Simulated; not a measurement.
# Simulated STM of V(110)-(2x2)-Se, top site, part 2 of 3

Aim: Tersoff-Hamann images and vacuum spectra of V(110)-(2x2)-Se, top site.

Plane-wave DFT, PBE, built-in PAW (the session's first sound run).

So far. Step 2 (Relaxation): The work function of the upper face is 4.82 eV.

**3. Band densities for the images**

This step: plane-wave DFT, PBE, built-in PAW; Tersoff-Hamann images.

In the Tersoff-Hamann model the current follows the density of the states between the Fermi level and the bias, at the tip's place. That density is a faint tail, so the mesh is dense, empty bands are added and converged tightly, and narrow windows give the spectrum.

input.yaml reads:

```yaml
crystal:
  lattice:
    - [5.2307934389, 0.0, 0.0]
    - [1.743597813, 4.9316393488, 0.0]
    - [0.0, 0.0, 26.190452092]
  atoms:
    - { symbol: V, position: [0.0, 0.0, 0.3245457532] }
    - { symbol: V, position: [0.0, 0.5, 0.3245457532] }
    - { symbol: V, position: [0.5, 0.0, 0.3245457532] }
    - { symbol: V, position: [0.5, 0.5, 0.3245457532] }
    - { symbol: V, position: [0.25, 0.25, 0.4060816683] }
    - { symbol: V, position: [0.25, 0.75, 0.4060816683] }
    - { symbol: V, position: [0.75, 0.25, 0.4060816683] }
    - { symbol: V, position: [0.75, 0.75, 0.4060816683] }
    - { symbol: V, position: [0.0004841699, 0.0004841699, 0.4873993081] }
    - { symbol: V, position: [-0.0044337403, 0.5044337403, 0.4845851961] }
    - { symbol: V, position: [0.5044337403, -0.0044337403, 0.4845851961] }
    - { symbol: V, position: [0.4995158301, 0.4995158301, 0.4873993081] }
    - { symbol: V, position: [0.25, 0.25, 0.558425014] }
    - { symbol: V, position: [0.25, 0.75, 0.5665606245] }
    - { symbol: V, position: [0.75, 0.25, 0.5665606245] }
    - { symbol: V, position: [0.75, 0.75, 0.5597817588] }
    - { symbol: Se, position: [0.25, 0.25, 0.6449101832] }
kpoints:
  mp_grid: { grid: [12, 12, 1] }
hamiltonian:
  xc: pbe
scf:
  occupations: { method: fermi_dirac, width: 0.05 }
  convergence: { dr2_threshold: 1.0e-09 }
  n_extra_bands: 33
efield:
  axis: 3
  dipole_correction: true
  ramp_position: 0.97
  ramp_width: 0.06
output:
  band_densities:
    - { e_range: [-0.1, 0] }
    - { e_range: [-0.5, 0] }
    - { e_range: [-1.0, 0] }
    - { e_range: [0, 0.1] }
    - { e_range: [0, 0.5] }
    - { e_range: [0, 1.0] }
    - { e_range: [-2.0, -1.8] }
    - { e_range: [-1.8, -1.6] }
    - { e_range: [-1.6, -1.4] }
    - { e_range: [-1.4, -1.2] }
    - { e_range: [-1.2, -1.0] }
    - { e_range: [-1.0, -0.8] }
    - { e_range: [-0.8, -0.6] }
    - { e_range: [-0.6, -0.4] }
    - { e_range: [-0.4, -0.2] }
    - { e_range: [-0.2, 0.0] }
    - { e_range: [0.0, 0.2] }
    - { e_range: [0.2, 0.4] }
    - { e_range: [0.4, 0.6] }
    - { e_range: [0.6, 0.8] }
    - { e_range: [0.8, 1.0] }
    - { e_range: [1.0, 1.2] }
    - { e_range: [1.2, 1.4] }
    - { e_range: [1.4, 1.6] }
    - { e_range: [1.6, 1.8] }
    - { e_range: [1.8, 2.0] }
  band_residual_tolerance: 0.0001
  dos: { projected: true, e_range: [-5, 4] }
  write_potential: true
  write_density: true
  volumetric_format: npy
```

Command:

```console
> dft run input.yaml --threads 4 --pin off --max-ram 6144MiB --backend cpu --events-out ev --progress --plain --runs-dir out
```

Numbers of over 12 decimals in the logs are rounded to 6 here.

What it wrote:

```text
[...]
Crystal: 17 atoms, lattice volume = 675.619 Å³
Basis set: ecut = 420 eV, 13163 PW (Γ)
Bands: 145, of which v1, the nominal top of the filled ones, is band 112 counted from 1 (111 counted from 0)
Symmetry: 4 space group operations
[...]
k-points: 43 of 144
[...]
SCF iter   1: F=—  HF=-52061.794107 eV  |F-HF|=—  |Δ(HF+E_count)|=         —  Δρ=1.01e-2  dr2=7.93e0  ethr=1.77e-3  p=0.021 e·Å  D=5.75e-3 V/Å  ΔV_dip=-0.15 eV  dr2_dipole=1.81e0  V_vac-E_F(+/−)=4.76/4.91 eV  ⟨swp⟩=9.0  Hψ=26790  notcnv=0  defer=107
[...]
SCF iter  11: F=-52061.660537 eV  HF=-52061.660537 eV  |F-HF|=1.03e-9  |Δ(HF+E_count)|=   9.14e-9  Δρ=3.02e-7  dr2=9.06e-10  ethr=1.00e-12  p=-0.000 e·Å  D=-4.81e-5 V/Å  ΔV_dip=0.00 eV  dr2_dipole=2.58e-11  V_vac-E_F(+/−)=4.82/4.82 eV  ⟨swp⟩=17.6  Hψ=24252  notcnv=0
SCF 1 converged in 11 iterations: F = -52061.660537 eV  dr2 = 9.06e-10
[...]
NSCF: frozen V_eff on 39 k-points
efield: sawtooth ramp at fractional position 0.9700 (kept from the solve that this one continues, or follows in the run), width 0.0600; the density the first Hamiltonian is built on has a dipole p = -0.000 e·Å; the dipole correction subtracts the counter field D = -4.81e-5 V/Å, which shifts the + side's vacuum level by +0.00 eV against the − side's; the planar-averaged density in the ramp window peaks in size at 5.9e-6 e/Å³
[...]
SCF converged after 11 iterations
Free energy (F): -52061.660537 eV
[...]
Internal energy: -52061.446216 eV  (E = F + TS)
E sigma→0 (E₀):  -52061.553376 eV
Entropy (-TS):   -0.214321 eV (-12.607 meV/atom)
Fermi energy:    2.655028 eV
Dipole field:    D = -0.000044 V/Å  (p = -0.000166 e·Å, saw-weighted, corrected)
Work function:   Φ+ = 4.8179 eV   Φ− = 4.8167 eV
[...]
--- Band table (eV; the first three rows and the last of 43) ---
  k-point 0: bands = [... 108 lower, 2.7131, 2.8321, 2.9015, 2.9247, 3.0280, 3.0885, 3.2638, 3.7746, ... 29 higher]
  k-point 1: bands = [... 108 lower, 2.6642, 2.7756, 2.8442, 2.9255, 3.0211, 3.1006, 3.2386, 3.6459, ... 29 higher]
  k-point 2: bands = [... 108 lower, 2.5483, 2.6403, 2.7170, 2.8854, 2.9943, 3.0770, 3.2365, 3.3341, ... 29 higher]
  k-point 42: bands = [... 108 lower, 2.4946, 2.5205, 2.7213, 2.8500, 2.8797, 2.8964, 2.9055, 2.9642, ... 29 higher]
--- Band densities, each state counted as filled ---
  window                                       electrons  max residual (eV)  cut levels
  e_range: [-0.1, 0]                            2.541667             4.2e-6           0
  e_range: [-0.5, 0]                           16.111111             4.2e-6           0
  e_range: [-1, 0]                             32.791667             4.2e-6           0
  e_range: [0, 0.1]                             2.444444             1.9e-5           0
  e_range: [0, 0.5]                            10.916667             4.8e-5           0
  e_range: [0, 1]                              18.513889             4.8e-5           0
  e_range: [-2, -1.8]                           3.583333             1.4e-6           0
  e_range: [-1.8, -1.6]                         3.541667             1.3e-6           0
  e_range: [-1.6, -1.4]                         2.222222             1.4e-6           0
  e_range: [-1.4, -1.2]                         2.819444             1.5e-6           0
  e_range: [-1.2, -1]                           7.541667             1.7e-6           0
  e_range: [-1, -0.8]                           6.888889             1.8e-6           0
  e_range: [-0.8, -0.6]                         6.388889             1.6e-6           0
  e_range: [-0.6, -0.4]                         6.388889             2.2e-6           0
  e_range: [-0.4, -0.2]                         7.375000             2.4e-6           0
  e_range: [-0.2, 0]                            5.750000             4.2e-6           0
  e_range: [0, 0.2]                             4.916667             3.3e-5           0
  e_range: [0.2, 0.4]                           4.125000             4.8e-5           0
  e_range: [0.4, 0.6]                           3.722222             4.7e-5           0
  e_range: [0.6, 0.8]                           2.791667             3.3e-5           0
  e_range: [0.8, 1]                             2.958333             3.3e-5           0
  e_range: [1, 1.2]                             3.666667             3.5e-5           0
  e_range: [1.2, 1.4]                           4.458333             3.4e-5           0
  e_range: [1.4, 1.6]                           5.000000             3.4e-5           0
  e_range: [1.6, 1.8]                           5.930556             3.4e-5           0
  e_range: [1.8, 2]                             7.000000             3.1e-5           0
```

Wall time 3.1 min (4 threads of Intel Xeon 6975P-C (Granite Rapids), shared host); peak memory 5.3 GiB; 12 min of CPU time.

In the SCF lines HF is the Harris–Foulkes energy and dr2 the Hartree energy of the density residual, in eV; the loop may stop once dr2 is under the threshold and the program's other checks hold. Hψ counts applications of the Hamiltonian.

Numbers from this step:

| Quantity | Value |
| --- | --- |
| energy at zero smearing | -52061.5534 eV |
| work function, upper face | 4.818 eV |
| dipole along the normal | -1.66e-4 e·Å |
| decay constant at -0.1 V | 1.233 Å⁻¹ |
| decay constant at -0.5 V | 1.260 Å⁻¹ |
| decay constant at -1 V | 1.286 Å⁻¹ |
| decay constant at +0.1 V | 1.228 Å⁻¹ |
| decay constant at +0.5 V | 1.208 Å⁻¹ |
| decay constant at +1 V | 1.160 Å⁻¹ |

Tip height over the top atom over a1 and a2. Constant current at the density 8.955e-08 e/Å^3, sample bias +0.1 V.

Values in Å, 12 rows by 16 columns, each cell a mean:
```
4.39 4.46 4.50 4.54 4.55 4.55 4.54 4.50 4.45 4.39 4.32 4.26 4.23 4.23 4.26 4.32
4.33 4.40 4.44 4.48 4.49 4.49 4.47 4.43 4.38 4.31 4.24 4.18 4.14 4.15 4.19 4.26
4.32 4.37 4.42 4.44 4.45 4.44 4.42 4.37 4.31 4.24 4.17 4.11 4.09 4.11 4.17 4.24
4.36 4.41 4.45 4.47 4.47 4.45 4.42 4.37 4.30 4.23 4.17 4.12 4.11 4.15 4.21 4.28
4.44 4.49 4.52 4.54 4.54 4.52 4.48 4.43 4.36 4.30 4.24 4.20 4.21 4.25 4.31 4.38
4.51 4.56 4.59 4.60 4.60 4.59 4.55 4.50 4.44 4.37 4.32 4.29 4.29 4.33 4.39 4.45
4.58 4.63 4.66 4.67 4.67 4.66 4.63 4.59 4.53 4.47 4.41 4.38 4.38 4.41 4.46 4.52
4.62 4.66 4.69 4.71 4.71 4.70 4.67 4.64 4.58 4.52 4.47 4.43 4.43 4.45 4.50 4.56
4.63 4.67 4.70 4.72 4.73 4.72 4.70 4.67 4.61 4.56 4.50 4.46 4.45 4.47 4.51 4.57
4.61 4.66 4.69 4.71 4.72 4.72 4.70 4.66 4.61 4.56 4.50 4.46 4.44 4.45 4.49 4.55
4.55 4.61 4.65 4.67 4.68 4.68 4.66 4.63 4.58 4.53 4.47 4.42 4.39 4.40 4.43 4.49
4.49 4.54 4.59 4.62 4.63 4.63 4.62 4.59 4.53 4.48 4.42 4.36 4.33 4.33 4.36 4.42
```
Columns: a1 from 0 to 0.944; rows upwards: a2 from 0 to 0.944.

Tip height over the top atom over a1 and a2. Constant current at the density 4.984e-05 e/Å^3, sample bias +1 V.

Values in Å, 12 rows by 16 columns, each cell a mean:
```
2.87 2.92 2.97 3.01 3.04 3.07 3.08 3.08 3.07 3.04 2.99 2.94 2.89 2.84 2.83 2.84
2.86 2.89 2.93 2.96 2.99 3.01 3.02 3.02 3.01 2.98 2.95 2.90 2.86 2.83 2.82 2.83
2.91 2.92 2.94 2.95 2.95 2.95 2.95 2.94 2.92 2.90 2.88 2.86 2.85 2.85 2.87 2.88
2.98 2.99 2.99 2.98 2.97 2.95 2.92 2.89 2.87 2.84 2.84 2.84 2.86 2.89 2.92 2.95
3.06 3.07 3.07 3.05 3.03 2.99 2.95 2.91 2.86 2.83 2.82 2.84 2.88 2.94 2.99 3.03
3.10 3.11 3.11 3.09 3.07 3.04 3.00 2.95 2.90 2.86 2.85 2.86 2.91 2.97 3.03 3.07
3.12 3.12 3.11 3.09 3.07 3.06 3.04 3.01 2.97 2.93 2.90 2.90 2.94 2.99 3.05 3.09
3.11 3.11 3.09 3.06 3.05 3.05 3.05 3.05 3.02 2.98 2.95 2.93 2.95 2.99 3.04 3.08
3.08 3.08 3.06 3.03 3.02 3.03 3.06 3.07 3.07 3.04 3.00 2.96 2.95 2.97 3.01 3.05
3.05 3.06 3.05 3.04 3.03 3.05 3.08 3.10 3.10 3.07 3.03 2.98 2.95 2.95 2.97 3.01
2.99 3.02 3.04 3.06 3.07 3.09 3.11 3.12 3.12 3.09 3.04 2.99 2.93 2.91 2.92 2.95
2.94 2.98 3.02 3.05 3.08 3.10 3.12 3.12 3.11 3.08 3.03 2.97 2.92 2.88 2.87 2.89
```
Columns: a1 from 0 to 0.944; rows upwards: a2 from 0 to 0.944.

Tip height over the top atom over a1 and a2. Constant current at the density 2.684e-06 e/Å^3, sample bias -0.1 V.

Ten even steps from '_' (2.48 Å) to '@' (3.27 Å):
```
==++**############**++==--::::..::--
--==++************++==--::........::
::--==++++++++++++==--::..______....
::--====++++======--::..________..::
--======++++====--::::..________..::
==++++++++++++==--::....______..::--
++************++==--::........::--==
**############**++==--::..::::--==++
####%%%%%%%%####**++==--::::--==++**
##%%%%@@@@@@%%%%##**++==----==++**##
%%%%@@@@@@@@@@%%%%##**++======++**##
%%@@@@@@@@@@@@@@%%####**++====++**##
%%@@@@@@@@@@@@@@@@%%##**++++++++**##
%%@@@@@@@@@@@@@@@@%%##**++++++++**##
##%%@@@@@@@@@@@@@@%%##**++====++**##
##%%%%@@@@@@@@@@%%%%##**++======++**
**##%%%%@@@@@@%%%%####**++==----==++
++**####%%%%%%%%####**++==--::::--==
```
Columns: a1 from 0 to 0.944; rows upwards: a2 from 0 to 0.944.

Tip height over the top atom over a1 and a2. Constant current at the density 1.336e-05 e/Å^3, sample bias -0.5 V.

Ten even steps from '_' (2.51 Å) to '@' (3.30 Å):
```
--==++****######****++==--::......::
::--==++++******++++==--::..____....
::----====++++++====--::..________..
::----==========----::..__________..
----==========----::..__________..::
====++++++====----::..________..::--
++++******++++==--::....____..::--==
****######****++==--::......::--==++
**####%%%%####**++==--::::::--==++**
##%%%%%%%%%%%%##**++==--------==++**
##%%@@@@@@@@%%%%##**++==----==++**##
%%%%@@@@@@@@@@%%%%##**++======++**##
%%%%@@@@@@@@@@@@%%##**++======++**##
##%%@@@@@@@@@@@@%%%%##**++======++**
##%%%%@@@@@@@@@@%%%%##**++======++**
**##%%%%@@@@@@@@%%####**++==----==++
++**##%%%%%%%%%%%%##**++==--------==
==++**####%%%%####****++==--::::::--
```
Columns: a1 from 0 to 0.944; rows upwards: a2 from 0 to 0.944.

Density over a1 and a2. Constant height 4.5 Å over the top atom, sample bias +0.5 V.

Ten even steps from '_' (4.22 × 1e-7 e/Å³) to '@' (6.43 × 1e-7 e/Å³):
```
==++**##%%%%####**++==--::::....::--
--==++**######**++==--::....____..::
::--++++******++==--::..__________..
::--==++++**++====--::..__________..
--====++**++++==--::..__________..::
--==++******++++--::..__________..::
==++**######**++==--::..____....::--
++**####%%%%##**++==--::....::::--==
**##%%%%@@@@%%##**++==--::::----==++
##%%%%@@@@@@@@%%##**++==----====++**
%%%%@@@@@@@@@@@@%%##**++++====++**##
%%@@@@@@@@@@@@@@@@%%##**++++++**####
@@@@@@@@@@@@@@@@@@@@%%##**++****##%%
@@@@@@@@@@@@@@@@@@@@%%##****++**##%%
%%@@@@@@@@@@@@@@@@%%####**++++++**##
##%%@@@@@@@@@@@@%%%%##**++====++++**
**##%%@@@@@@@@%%%%##**++====----==++
++**##%%@@@@%%%%##**++==----::::--==
```
Columns: a1 from 0 to 0.944; rows upwards: a2 from 0 to 0.944.

Local density of states 4 A over the top atom against energy, zero at the Fermi level; values in e/(Å³ eV):

| energy (eV) | mean over the cell | over Se (atom 17) |
| --- | --- | --- |
| -1.90 | 2.0e-6 | 6.0e-6 |
| -1.70 | 1.1e-6 | 3.2e-6 |
| -1.50 | 5.1e-7 | 1.5e-6 |
| -1.30 | 6.5e-7 | 2.3e-6 |
| -1.10 | 1.1e-6 | 3.3e-6 |
| -0.90 | 9.7e-7 | 2.5e-6 |
| -0.70 | 1.9e-6 | 4.4e-6 |
| -0.50 | 1.4e-6 | 3.0e-6 |
| -0.30 | 2.1e-6 | 4.3e-6 |
| -0.10 | 2.7e-6 | 4.6e-6 |
| -0.05 | 2.3e-6 | 3.9e-6 |
| 0.05 | 3.1e-6 | 6.1e-6 |
| 0.10 | 3.0e-6 | 5.6e-6 |
| 0.30 | 4.3e-6 | 4.2e-6 |
| 0.50 | 6.7e-6 | 5.2e-6 |
| 0.70 | 6.0e-6 | 4.3e-6 |
| 0.90 | 4.3e-6 | 4.1e-6 |
| 1.10 | 5.6e-6 | 7.4e-6 |
| 1.30 | 5.8e-6 | 7.7e-6 |
| 1.50 | 7.6e-6 | 1.1e-5 |
| 1.70 | 1.1e-5 | 1.7e-5 |
| 1.90 | 1.6e-5 | 1.8e-5 |

States from 0 to 1 eV. Planar mean of the window's density against height over the top atom:

| height over the top atom (Å) | planar mean of the window's density (e/Å³) |
| --- | --- |
| 1.50 | 0.00165 |
| 1.75 | 9.2e-4 |
| 2.00 | 5.1e-4 |
| 2.25 | 2.9e-4 |
| 2.50 | 1.6e-4 |
| 2.75 | 8.9e-5 |
| 3.00 | 5.0e-5 |
| 3.25 | 2.8e-5 |
| 3.50 | 1.6e-5 |
| 3.75 | 8.7e-6 |
| 4.00 | 4.9e-6 |
| 4.25 | 2.7e-6 |
| 4.50 | 1.5e-6 |
| 4.75 | 8.6e-7 |
| 5.00 | 4.8e-7 |
| 5.25 | 2.7e-7 |
| 5.50 | 1.5e-7 |
| 5.75 | 8.7e-8 |
| 6.00 | 5.0e-8 |
| 6.25 | 2.8e-8 |
| 6.50 | 1.6e-8 |
| 6.75 | 9.1e-9 |
| 7.00 | 5.1e-9 |
| 7.25 | 2.9e-9 |

Projected DOS per atom over height of the atomic layer and energy from the Fermi level. Layers: V4 V4 V4 V4 Se from below.

Ten even steps from '0' (0.10 states/eV) to '9' (3.46 states/eV), each cell a mean:
```
64460
53350
42131
31130
21131
42241
64350
74450
65451
67640
12210
22220
32222
34432
13324
12229
01119
00003
00001
00000
00000
00000
```
Columns: height of the atomic layer (Å) from 8.5 to 16.9; rows upwards: energy from the Fermi level (eV) from -4.97 to 1.96.

Band density in the ca plane at fractional y = 0.250, with atoms of V and Se within 0.2 Å of it.

Values in units of 1e-2 Å⁻³, 8 rows by 16 columns, each cell a mean:
```
0.7 0.5 1.2 1.1 0.5 0.4 0.8 1.1 0.1 0.1 0.0 0.0 0.0 0.0 0.0 0.0
0.4 0.4 5.1 3.8 0.3 0.2 3.1 6.2 0.2 0.0 0.0 0.0 0.0 0.0 0.0 0.0
0.4 0.4 3.8 2.8 0.4 0.3 2.3 4.3 0.2 0.0 0.0 0.0 0.0 0.0 0.0 0.0
0.8 0.5 0.8 0.9 0.5 0.4 0.5 0.6 0.1 0.1 0.0 0.0 0.0 0.0 0.0 0.0
0.8 0.5 1.2 1.0 0.4 0.5 0.8 0.6 0.2 0.3 0.1 0.0 0.0 0.0 0.0 0.0
0.5 0.4 4.6 3.4 0.3 0.4 3.5 2.7 0.3 0.0 0.1 0.0 0.0 0.0 0.0 0.0
0.6 0.4 3.4 2.5 0.3 0.4 2.6 2.0 0.3 0.2 0.1 0.0 0.0 0.0 0.0 0.0
0.9 0.5 0.8 0.8 0.4 0.5 0.5 0.5 0.1 0.2 0.0 0.0 0.0 0.0 0.0 0.0
```
Columns run along c (16.0 Å, from fractional 0.30 to 0.91 of the cell), rows up along a (5.2 Å). Atoms in or near the plane, at fractional coordinates: V at (0.41, 0.25), V at (0.41, 0.75), V at (0.56, 0.25), V at (0.57, 0.75), Se at (0.64, 0.25).

Band density in the ca plane at fractional y = 0.250, with atoms of V and Se within 0.2 Å of it.

Ten steps, logarithmic in the rise over the least value, from '0' (-0.02 Å⁻³) to '9' (0.81 Å⁻³), each cell a mean:
```
45444344544444444445433333222222222222222222
44444456654444444467643332222222222222222222
44434468865444344689864332222222222222222222
44434479975444344689974332222222222222222222
44444457765444444578753332222222222222222222
44444445554444444456543332222222222222222222
45543344444444444444433333322222222222222222
45444344544444444444433333332222222222222222
44444456654444444566533333333222222222222222
44434468865444444688643332333222222222222222
44434479975444444688743320333222222222222222
44444457764444444577533333333222222222222222
44444445544444444455433333333222222222222222
45543344444444444444433333332222222222222222
```
Columns run along c (16.0 Å, from fractional 0.30 to 0.91 of the cell), rows up along a (5.2 Å). Atoms in or near the plane, at fractional coordinates: V at (0.41, 0.25), V at (0.41, 0.75), V at (0.56, 0.25), V at (0.57, 0.75), Se at (0.64, 0.25).

Band density in the ca plane at fractional y = 0.250, with atoms of V and Se within 0.2 Å of it.

Ten steps, logarithmic in the rise over the least value, from '0' (0.0 Å⁻³) to '9' (1.6 Å⁻³), each cell a mean:
```
45444445544444444455433333332222222222222222
44444456654444444567643333222222222222222222
44444468875444445689864332222222222222222222
44444579975444445689974332222222222222222222
44444467765444444578753333222222222222222222
44444445554444444456543333322222222222222222
45544444544444444444433333332222222222222222
45444445554444444455433333333222222222222222
44444456654444444566533344333322222222222222
44444468875444445588643332333322222222222222
44444579975444445689743320333322222222222222
44444467865444444577633333333322222222222222
44444445554444444455433334333222222222222222
45544444544444444444433333333222222222222222
```
Columns run along c (16.0 Å, from fractional 0.30 to 0.91 of the cell), rows up along a (5.2 Å). Atoms in or near the plane, at fractional coordinates: V at (0.41, 0.25), V at (0.41, 0.75), V at (0.56, 0.25), V at (0.57, 0.75), Se at (0.64, 0.25).

By hand: a state at energy E under a flat barrier decays with κ = 0.512 √(barrier in eV) Å⁻¹. For the window at +0.1 V the mean barrier is 4.82 − (+0.05) = 4.77 eV, so κ = 1.12 Å⁻¹ for states at the zone centre; the fit gives 1.23 Å⁻¹. It is larger, as for states with momentum along the surface, which decay faster.

Over the biases and setpoints the corrugation runs from 0.075 to 1.1 Å.

(Continued in part 3 of 3.)

[Logs are printed without paths, hosts, clocks, repeated set-up lines and the standing remarks that a program may print on its own settings, such as how far it seeks lower states.]

[Hosts, paths, dates, database ids (printed as entryN), source tags and the programs' standing remarks are cut or masked in the printed files.]
